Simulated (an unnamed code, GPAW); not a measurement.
# C/Pd(100): converging a work function, part 2 of 3

Aim: the settings at which the work function of C/Pd(100) stops moving.

GPAW 26.7.0 and the unnamed code; unnamed-code plane waves; slab in vacuum with a dipole correction, relaxation (the session's first sound run).

So far, upper work function (eV): step 2 (relaxation) 5.42.

**3. The slab's potential**

With the geometry fixed, the planar mean of the potential gives the vacuum level on each side.

This step: GPAW, PAW setups; slab in vacuum (GPAW 26.7.0).

Input file run.py:

```python
import json
import numpy as np
from ase import Atoms
from gpaw import GPAW, PW

slab = Atoms(
    ['Pd', 'Pd', 'Pd', 'Pd', 'C'],
    positions=[
        [1.37532, 1.37532, 8.00000],
        [0.00000, 0.00000, 9.94500],
        [1.37532, 1.37532, 11.97342],
        [0.00000, 0.00000, 14.09415],
        [1.37532, 1.37532, 14.65153]],
    cell=[[2.75065, 0.0, 0.0], [0.0, 2.75065, 0.0], [0.0, 0.0, 22.75123]],
    pbc=[True, True, False])

slab.calc = GPAW(mode=PW(500), xc='PBE', kpts={'size': (11, 11, 1), 'gamma': True},
                 occupations={'name': 'fermi-dirac', 'width': 0.1}, nbands='140%',
                 convergence={'density': 1e-05}, maxiter=200,
                 poissonsolver={'dipolelayer': 'xy'},
                 symmetry={'tolerance': 1e-3}, txt='slab.txt')
result = {}
energy = slab.get_potential_energy()
fermi = slab.calc.get_fermi_level()
v = slab.calc.get_electrostatic_potential().mean((0, 1)) - fermi
n = slab.calc.get_pseudo_density().mean((0, 1))
L = slab.cell[2, 2]
z = np.arange(len(v)) * L / len(v)
low, high = slab.positions[:, 2].min(), slab.positions[:, 2].max()
below, above = np.interp([low - 5.8, high + 5.8], z, v)
slopes = [np.interp(x, z, np.gradient(v, z)) for x in (low - 5.8, high + 5.8)]
eps = np.array([[slab.calc.get_eigenvalues(k, s) for k in range(len(slab.calc.get_ibz_k_points()))]
                for s in range(slab.calc.get_number_of_spins())]) - fermi
top, bottom = eps[eps < 0].max(), eps[eps > 0].min()
dipole = slab.get_dipole_moment()[2]
print(f'energy {energy:.4f} eV, Fermi level {fermi:.4f} eV, dipole {dipole:.5f} e A')
print(f'potential 5.8 A off the faces, from the Fermi level: lower {below:.4f} eV, upper {above:.4f} eV')
print(f'slope of the potential there: lower {slopes[0]:.5f}, upper {slopes[1]:.5f} eV/A')
print(f'nearest levels on the mesh: {top:.4f} and {bottom:.4f} eV')
print('magnetic moment', round(slab.get_magnetic_moment(), 3))
result.update(energy=energy, fermi=fermi, dipole=dipole, below=below, above=above, slopes=slopes, edges=[top, bottom],
              z=z.tolist(), v=v.tolist(), n=n.tolist(), positions=slab.positions.tolist(),
              forces=slab.get_forces(apply_constraint=False).tolist(), moments=slab.get_magnetic_moments().tolist())
json.dump(result, open('result.json', 'w'))
```

On the command line:

```console
OMP_NUM_THREADS=1 OPENBLAS_NUM_THREADS=2 python run.py
```

Output:

```text
energy -20.4414 eV, Fermi level 0.4909 eV, dipole -0.01222 e A
potential 5.8 A off the faces, from the Fermi level: lower 5.1252 eV, upper 5.4192 eV
slope of the potential there: lower 0.00014, upper -0.00003 eV/A
nearest levels on the mesh: -0.0027 and 0.0069 eV
magnetic moment 0.0
```

Numbers from this step:

| Item | Value |
| --- | --- |
| dipole along the normal | -0.01222 e·Å |
| levels nearest the Fermi level on the mesh | -0.002670, 0.006939 eV from the Fermi level |
| upper work function | 5.419 eV |
| lower work function | 5.125 eV |

The electrostatic potential energy of an electron (without an applied field's), less the Fermi level, planar mean oscillates, so the rows of the table below give means over windows of 1 Å about each position, cut where the curve ends. Its maxima inside the range that stand out by 2 % of the span (Å: eV): 9.0: -1.06, 11.0: -0.497, 13.0: -0.616. Its minima: 8.0: -19.2, 10.0: -19.5, 11.9: -19.4, 14.2: -25.8.

Electrostatic potential energy of an electron (without an applied field's), less the Fermi level, planar mean against z; means over each step:

z (Å), electrostatic potential energy of an electron (without an applied field's), less the Fermi level, planar mean (eV) and a bar from the least value:
```
        0        5.2 ##############################
        1        5.1 ##############################
        2        5.1 ##############################
        3        5.1 ##############################
        4        5.1 ##############################
        5        5.1 ##############################
        6        4.8 #############################
        7        0.7 ########################
        8      -14.7 ######
        9       -3.8 ###################
       10      -14.8 ######
       11       -3.0 ####################
       12      -14.9 ######
       13       -2.9 ####################
       14      -20.2 
       15       -8.9 #############
       16        4.6 #############################
       17        5.4 ##############################
       18        5.4 ##############################
       19        5.4 ##############################
       20        5.4 ##############################
       21        5.4 ##############################
       22        5.4 ##############################
```

Pseudo valence density, planar mean against z:

| z (Å) | pseudo valence density, planar mean (e/Å³) |
| --- | --- |
| 4.5 | 1.7e-4 |
| 5.0 | 6.2e-4 |
| 5.5 | 0.00225 |
| 6.0 | 0.00877 |
| 6.5 | 0.0350 |
| 7.0 | 0.154 |
| 7.5 | 0.773 |
| 8.0 | 2.33 |
| 8.5 | 0.798 |
| 9.0 | 0.365 |
| 9.5 | 0.932 |
| 10.0 | 2.28 |
| 10.5 | 0.670 |
| 11.0 | 0.313 |
| 11.5 | 0.870 |
| 12.0 | 2.31 |
| 12.5 | 0.698 |
| 13.0 | 0.289 |
| 13.5 | 0.616 |
| 14.0 | 2.38 |
| 14.5 | 1.46 |
| 15.0 | 0.548 |
| 15.5 | 0.150 |
| 16.0 | 0.0314 |
| 16.5 | 0.00606 |
| 17.0 | 0.00129 |
| 17.5 | 2.6e-4 |
| 18.0 | 5.4e-5 |

Force by atom:

| atom | x (eV/Å) | y (eV/Å) | z (eV/Å) | size |
| --- | --- | --- | --- | --- |
| Pd1 | 0.000 | 0.000 | -0.230 | 0.230 |
| Pd2 | 0.000 | 0.000 | 0.232 | 0.232 |
| Pd3 | 0.000 | 0.000 | -0.022 | 0.022 |
| Pd4 | 0.000 | 0.000 | -0.043 | 0.043 |
| C5 | 0.000 | 0.000 | 0.061 | 0.061 |

The potential is flat to 1.4e-4 eV/Å where it is read, so the vacuum is wide enough. The geometry is the other program's minimum; here the largest force on a free atom is 0.061 eV/Å.

**4. Cutoff 200**

The cutoff limits how sharply the smooth valence waves can vary, which tells mostly near the atoms.

Edit run.py of step 3 so:

```diff
@@ -16,3 +16,3 @@
 
-slab.calc = GPAW(mode=PW(500), xc='PBE', kpts={'size': (11, 11, 1), 'gamma': True},
+slab.calc = GPAW(mode=PW(200), xc='PBE', kpts={'size': (11, 11, 1), 'gamma': True},
                  occupations={'name': 'fermi-dirac', 'width': 0.1}, nbands='140%',
```

Output:

```text
energy -15.3674 eV, Fermi level 0.6218 eV, dipole -0.00245 e A
potential 5.8 A off the faces, from the Fermi level: lower 5.1966 eV, upper 5.1573 eV
slope of the potential there: lower -0.00725, upper -0.00356 eV/A
nearest levels on the mesh: -0.0064 and 0.0121 eV
magnetic moment 0.0
```

The run finished. A setting was moved off its sound value on purpose, so it serves as a test and not as the result.

The fault put into the input: a cutoff under that of the base run: the energy of the cell lies 5.1 eV from the base value (ecut = 200).

Side by side:

| quantity | this run | sound run | difference |
| --- | --- | --- | --- |
| upper work function (eV) | 5.1573 | 5.4192 | -0.262 |
| lower work function (eV) | 5.1966 | 5.1252 | 0.0714 |

One result that differs is the upper work function, 5.16 eV against 5.42 eV.

**5. Cutoff 300**

The cutoff limits how sharply the smooth valence waves can vary, which tells mostly near the atoms.

Edit run.py of step 4 so:

```diff
@@ -16,3 +16,3 @@
 
-slab.calc = GPAW(mode=PW(200), xc='PBE', kpts={'size': (11, 11, 1), 'gamma': True},
+slab.calc = GPAW(mode=PW(300), xc='PBE', kpts={'size': (11, 11, 1), 'gamma': True},
                  occupations={'name': 'fermi-dirac', 'width': 0.1}, nbands='140%',
```

Output:

```text
energy -18.8541 eV, Fermi level 0.5163 eV, dipole -0.00949 e A
potential 5.8 A off the faces, from the Fermi level: lower 5.1458 eV, upper 5.3799 eV
slope of the potential there: lower 0.00013, upper 0.00118 eV/A
nearest levels on the mesh: -0.0116 and 0.0017 eV
magnetic moment 0.0
```

The run finished. A setting was moved off its sound value on purpose, so it serves as a test and not as the result.

The fault put into the input: a cutoff under that of the base run: the energy of the cell lies 1.6 eV from the base value (ecut = 300).

Side by side:

| quantity | this run | sound run | difference |
| --- | --- | --- | --- |
| dipole along the normal (e·Å) | -0.0094871 | -0.012220 | 0.00273 |
| upper work function (eV) | 5.3799 | 5.4192 | -0.0393 |
| lower work function (eV) | 5.1458 | 5.1252 | 0.0206 |

One result that differs is the upper work function, 5.38 eV against 5.42 eV.

**6. Cutoff 700: ecut = 700**

The cutoff limits how sharply the smooth valence waves can vary, which tells mostly near the atoms.

Edit run.py of step 5 so:

```diff
@@ -16,3 +16,3 @@
 
-slab.calc = GPAW(mode=PW(300), xc='PBE', kpts={'size': (11, 11, 1), 'gamma': True},
+slab.calc = GPAW(mode=PW(700), xc='PBE', kpts={'size': (11, 11, 1), 'gamma': True},
                  occupations={'name': 'fermi-dirac', 'width': 0.1}, nbands='140%',
```

Output:

```text
energy -20.4608 eV, Fermi level 0.4907 eV, dipole -0.01224 e A
potential 5.8 A off the faces, from the Fermi level: lower 5.1255 eV, upper 5.4189 eV
slope of the potential there: lower 0.00005, upper -0.00007 eV/A
nearest levels on the mesh: -0.0026 and 0.0069 eV
magnetic moment 0.0
```

This step gave:

```
dipole along the normal                    : -0.01224 e·Å
levels nearest the Fermi level on the mesh : -0.002585, 0.006924 eV from the Fermi level
lower work function                        : 5.126 eV
```

The electrostatic potential energy of an electron (without an applied field's), less the Fermi level, planar mean oscillates, so the rows of the table below give means over windows of 1 Å about each position, cut where the curve ends. Its maxima inside the range that stand out by 2 % of the span (Å: eV): 8.9: -1.04, 11.0: -0.461, 13.0: -0.606. Its minima: 8.0: -19.2, 9.9: -19.4, 11.9: -19.4, 14.2: -25.8.

Electrostatic potential energy of an electron (without an applied field's), less the Fermi level, planar mean against z; means over each step:

z (Å), electrostatic potential energy of an electron (without an applied field's), less the Fermi level, planar mean (eV) and a bar from the least value:
```
        0        5.2 ##############################
        1        5.1 ##############################
        2        5.1 ##############################
        3        5.1 ##############################
        4        5.1 ##############################
        5        5.1 ##############################
        6        4.8 #############################
        7        0.6 ########################
        8      -14.7 ######
        9       -3.7 ###################
       10      -14.9 ######
       11       -3.0 ####################
       12      -15.0 ######
       13       -2.9 ####################
       14      -20.2 
       15       -8.9 #############
       16        4.6 #############################
       17        5.4 ##############################
       18        5.4 ##############################
       19        5.4 ##############################
       20        5.4 ##############################
       21        5.4 ##############################
       22        5.4 ##############################
```

The pseudo valence density, planar mean oscillates, so the rows of the table below give means over windows of 2.11 Å about each position, cut where the curve ends. Its maxima inside the range that stand out by 2 % of the span (Å: e/Å³): 8.0: 2.38, 9.9: 2.40, 12.0: 2.38, 14.1: 2.58. Its minima: 8.9: 0.355, 10.9: 0.317, 13.0: 0.279.

Pseudo valence density, planar mean against z; means over each step:

| z (Å) | pseudo valence density, planar mean (e/Å³) |
| --- | --- |
| 3.17 | 1.5e-5 |
| 5.28 | 0.00374 |
| 7.39 | 0.865 |
| 9.50 | 1.06 |
| 11.61 | 1.02 |
| 13.72 | 1.14 |
| 15.83 | 0.173 |
| 17.94 | 2.8e-4 |
| 20.05 | 0 |

Force by atom:

| atom | x (eV/Å) | y (eV/Å) | z (eV/Å) | size |
| --- | --- | --- | --- | --- |
| Pd1 | 0.000 | 0.000 | -0.230 | 0.230 |
| Pd2 | 0.000 | 0.000 | 0.231 | 0.231 |
| Pd3 | 0.000 | 0.000 | -0.022 | 0.022 |
| Pd4 | 0.000 | 0.000 | -0.041 | 0.041 |
| C5 | 0.000 | 0.000 | 0.063 | 0.063 |

The upper face's work function is 5.419 eV, against 5.419 eV in the first plane-wave PBE run at this geometry.

**7. K mesh 4×4**

The mesh in the plane samples the bands: a metal's Fermi level needs it dense, and band edges must lie on it.

Edit run.py of step 6 so:

```diff
@@ -16,3 +16,3 @@
 
-slab.calc = GPAW(mode=PW(700), xc='PBE', kpts={'size': (11, 11, 1), 'gamma': True},
+slab.calc = GPAW(mode=PW(500), xc='PBE', kpts={'size': (4, 4, 1), 'gamma': True},
                  occupations={'name': 'fermi-dirac', 'width': 0.1}, nbands='140%',
```

Output:

```text
energy -20.6947 eV, Fermi level 0.4887 eV, dipole -0.00705 e A
potential 5.8 A off the faces, from the Fermi level: lower 5.1680 eV, upper 5.3382 eV
slope of the potential there: lower 0.00014, upper -0.00004 eV/A
nearest levels on the mesh: -0.0059 and 0.2195 eV
magnetic moment 0.0
```

The run finished with changed settings (kpts = [4, 4]); it serves as a test.

The two runs compared:

| quantity | this run | sound run | difference |
| --- | --- | --- | --- |
| dipole along the normal (e·Å) | -0.0070474 | -0.012220 | 0.00517 |
| upper work function (eV) | 5.3382 | 5.4192 | -0.0810 |
| lower work function (eV) | 5.1680 | 5.1252 | 0.0428 |

The two runs differ clearly in the upper work function: 5.34 eV against 5.42 eV.

**8. K mesh 7×7**

The mesh in the plane samples the bands: a metal's Fermi level needs it dense, and band edges must lie on it.

Edit run.py of step 7 so:

```diff
@@ -16,3 +16,3 @@
 
-slab.calc = GPAW(mode=PW(500), xc='PBE', kpts={'size': (4, 4, 1), 'gamma': True},
+slab.calc = GPAW(mode=PW(500), xc='PBE', kpts={'size': (7, 7, 1), 'gamma': True},
                  occupations={'name': 'fermi-dirac', 'width': 0.1}, nbands='140%',
```

Output:

```text
energy -20.4565 eV, Fermi level 0.4655 eV, dipole -0.01145 e A
potential 5.8 A off the faces, from the Fermi level: lower 5.1710 eV, upper 5.4465 eV
slope of the potential there: lower 0.00014, upper -0.00003 eV/A
nearest levels on the mesh: -0.0304 and 0.0292 eV
magnetic moment 0.0
```

The run finished with changed settings (kpts = [7, 7]); it serves as a test.

Side by side:

| quantity | this run | sound run | difference |
| --- | --- | --- | --- |
| dipole along the normal (e·Å) | -0.011446 | -0.012220 | 7.7e-4 |
| upper work function (eV) | 5.4465 | 5.4192 | 0.0273 |
| lower work function (eV) | 5.1710 | 5.1252 | 0.0458 |

The two runs differ clearly in the lower work function: 5.17 eV against 5.13 eV.

**9. K mesh 16×16: kpts = [16, 16]**

The mesh in the plane samples the bands: a metal's Fermi level needs it dense, and band edges must lie on it.

Edit run.py of step 8 so:

```diff
@@ -16,3 +16,3 @@
 
-slab.calc = GPAW(mode=PW(500), xc='PBE', kpts={'size': (7, 7, 1), 'gamma': True},
+slab.calc = GPAW(mode=PW(500), xc='PBE', kpts={'size': (16, 16, 1), 'gamma': True},
                  occupations={'name': 'fermi-dirac', 'width': 0.1}, nbands='140%',
```

Output:

```text
energy -20.4539 eV, Fermi level 0.4885 eV, dipole -0.01250 e A
potential 5.8 A off the faces, from the Fermi level: lower 5.1244 eV, upper 5.4252 eV
slope of the potential there: lower 0.00014, upper -0.00004 eV/A
nearest levels on the mesh: -0.0023 and 0.0149 eV
magnetic moment 0.0
```

This step gave:

```yaml
dipole_along_the_normal: -0.01250 e·Å
levels_nearest_the_fermi_level_on_the_mesh: -0.002292, 0.01491 eV from the Fermi level
upper_work_function: 5.425 eV
lower_work_function: 5.124 eV
```

The upper face's work function is 5.425 eV, against 5.419 eV in the first plane-wave PBE run at this geometry.

**10. Scheme Marzari-Vanderbilt, smearing 0.2**

Smearing changes the occupations near the Fermi level, and with them the level itself. Smearing helps the SCF of a metal converge, but it blurs occupations at band edges near the Fermi level.

Edit run.py of step 9 so:

```diff
@@ -16,4 +16,4 @@
 
-slab.calc = GPAW(mode=PW(500), xc='PBE', kpts={'size': (16, 16, 1), 'gamma': True},
-                 occupations={'name': 'fermi-dirac', 'width': 0.1}, nbands='140%',
+slab.calc = GPAW(mode=PW(500), xc='PBE', kpts={'size': (11, 11, 1), 'gamma': True},
+                 occupations={'name': 'marzari-vanderbilt', 'width': 0.2}, nbands='140%',
                  convergence={'density': 1e-05}, maxiter=200,
```

Output:

```text
energy -20.4242 eV, Fermi level 0.4776 eV, dipole -0.00994 e A
potential 5.8 A off the faces, from the Fermi level: lower 5.1649 eV, upper 5.4043 eV
slope of the potential there: lower 0.00013, upper -0.00004 eV/A
nearest levels on the mesh: -0.0043 and 0.0068 eV
magnetic moment 0.0
```

Numbers from this step:

```
dipole along the normal                    : -0.009936 e·Å
levels nearest the Fermi level on the mesh : -0.004257, 0.006763 eV from the Fermi level
upper work function                        : 5.404 eV
lower work function                        : 5.165 eV
```

The upper face's work function is 5.404 eV, against 5.419 eV in the first plane-wave PBE run at this geometry.

**11. Result by level**

The runs compared:

| no. | run | upper work function (eV) | lower work function (eV) |
| --- | --- | --- | --- |
| 1 | pw | 5.419 | 5.125 |
| 2 | cutoff 700 | 5.419 | 5.126 |
| 3 | k mesh 16×16 | 5.425 | 5.124 |
| 4 | scheme Marzari-Vanderbilt, smearing 0.2 | 5.404 | 5.165 |

(Part 2 of 3 ends here.)

[Logs are printed without paths, hosts, clocks, repeated set-up lines and the standing remarks that a program may print on its own settings, such as how far it seeks lower states.]

[Hosts, paths, dates, database ids (printed as entryN), source tags and the programs' standing remarks are cut or masked in the printed files.]
